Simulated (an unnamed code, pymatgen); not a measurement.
**What cell gives these lines?**

A single-phase powder gives the lines below with neutrons of λ = 1.494 Å (absorption by B left out). It contains Tl, Ta and B. Its calculated density is 15.15 g/cm³.

Calculated pattern (pymatgen): kinematic powder neutron diffraction, constant wavelength, bound coherent scattering lengths of natural elements, Lorentz factor 1/(sin² θ cos θ), nuclear scattering alone, isotropic B of 0.64 Å² (Tl), 0.73 Å² (Ta) and 1.69 Å² (B). Listed are all lines between 5° and 125°, the first 20.

```tsv
2θ (°)	I
19.715	3.8
28.022	16.7
34.497	89.0
40.045	100.0
45.015	2.5
49.586	10.4
57.922	98.3
61.806	1.4
65.553	5.9
69.192	75.9
72.746	43.5
76.231	0.6
79.666	8.0
86.436	24.8
89.797	0.8
93.157	4.6
96.528	48.6
99.922	82.3
103.351	0.5
106.830	2.5
```

Q: What are the crystal system, the lattice parameters and the possible space groups?

Take 1/d² = (2 sin θ/λ)² for each line. The values are whole multiples N of one number, 0.052522 Å⁻², so the metric is cubic with N = h² + k² + l².

| 2θ (°) | 1/d² (Å⁻²) | N | hkl | a = d√N (Å) |
| --- | --- | --- | --- | --- |
| 19.715 | 0.05252 | 1 | 100 | 4.3634 |
| 28.022 | 0.10505 | 2 | 110 | 4.3634 |
| 34.497 | 0.15756 | 3 | 111 | 4.3635 |
| 40.045 | 0.21009 | 4 | 200 | 4.3635 |
| 45.015 | 0.26261 | 5 | 210 | 4.3634 |
| 49.586 | 0.31513 | 6 | 211 | 4.3634 |
| 57.922 | 0.42018 | 8 | 220 | 4.3634 |
| 61.806 | 0.47270 | 9 | 221, 300 | 4.3634 |
| 65.553 | 0.52521 | 10 | 310 | 4.3635 |
| 69.192 | 0.57773 | 11 | 311 | 4.3635 |
| 72.746 | 0.63027 | 12 | 222 | 4.3634 |
| 76.231 | 0.68278 | 13 | 320 | 4.3635 |
| 79.666 | 0.73531 | 14 | 321 | 4.3635 |
| 86.436 | 0.84034 | 16 | 400 | 4.3635 |
| 89.797 | 0.89287 | 17 | 410, 322 | 4.3635 |
| 93.157 | 0.94539 | 18 | 411, 330 | 4.3635 |
| 96.528 | 0.99791 | 19 | 331 | 4.3635 |
| 99.922 | 1.05044 | 20 | 420 | 4.3634 |
| 103.351 | 1.10295 | 21 | 421 | 4.3635 |
| 106.830 | 1.15548 | 22 | 332 | 4.3635 |

Cell: a = 4.3635 Å; volume 83.1 Å³.

In the true structure no condition holds for general hkl: the lattice is primitive. The space group sets no further condition on zones or rows. Absences alone leave P23, Pm-3, P432, P-43m and Pm-3m; intensities must choose among them.

The cell's mass is ρV/1.6605 = 758 u, which 1 × Ta3TlB (758.04 u each) matches.

Structure used (Ta₃TlB, Pm-3m (no. 221)):

| site | atom | x | y | z |
| --- | --- | --- | --- | --- |
| 1a | Tl | 0 | 0 | 0 |
| 3c | Ta | 1/2 | 1/2 | 0 |
| 1b | B | 1/2 | 1/2 | 1/2 |

The structure is made up (other elements in a known structure type) and was relaxed with DFT (PBEsol) in that symmetry; it need not be stable.

Wall times of the underlying runs (Ta3TlB), all on 4 threads of AMD EPYC 7B13 (Zen 3), shared host:

| program | run | level | atoms | k-mesh | cutoff | wall time |
| --- | --- | --- | --- | --- | --- | --- |
| pymatgen | neutron powder pattern | – | – | – | – | 1.3 s |
| unnamed code | cell relaxation | PBEsol | 5 | 6×6×6 | 420 eV | 3.5 s |

[Logs are printed without paths, hosts, clocks, repeated set-up lines and the standing remarks that a program may print on its own settings, such as how far it seeks lower states.]

[A formula made up here can match a known compound.]
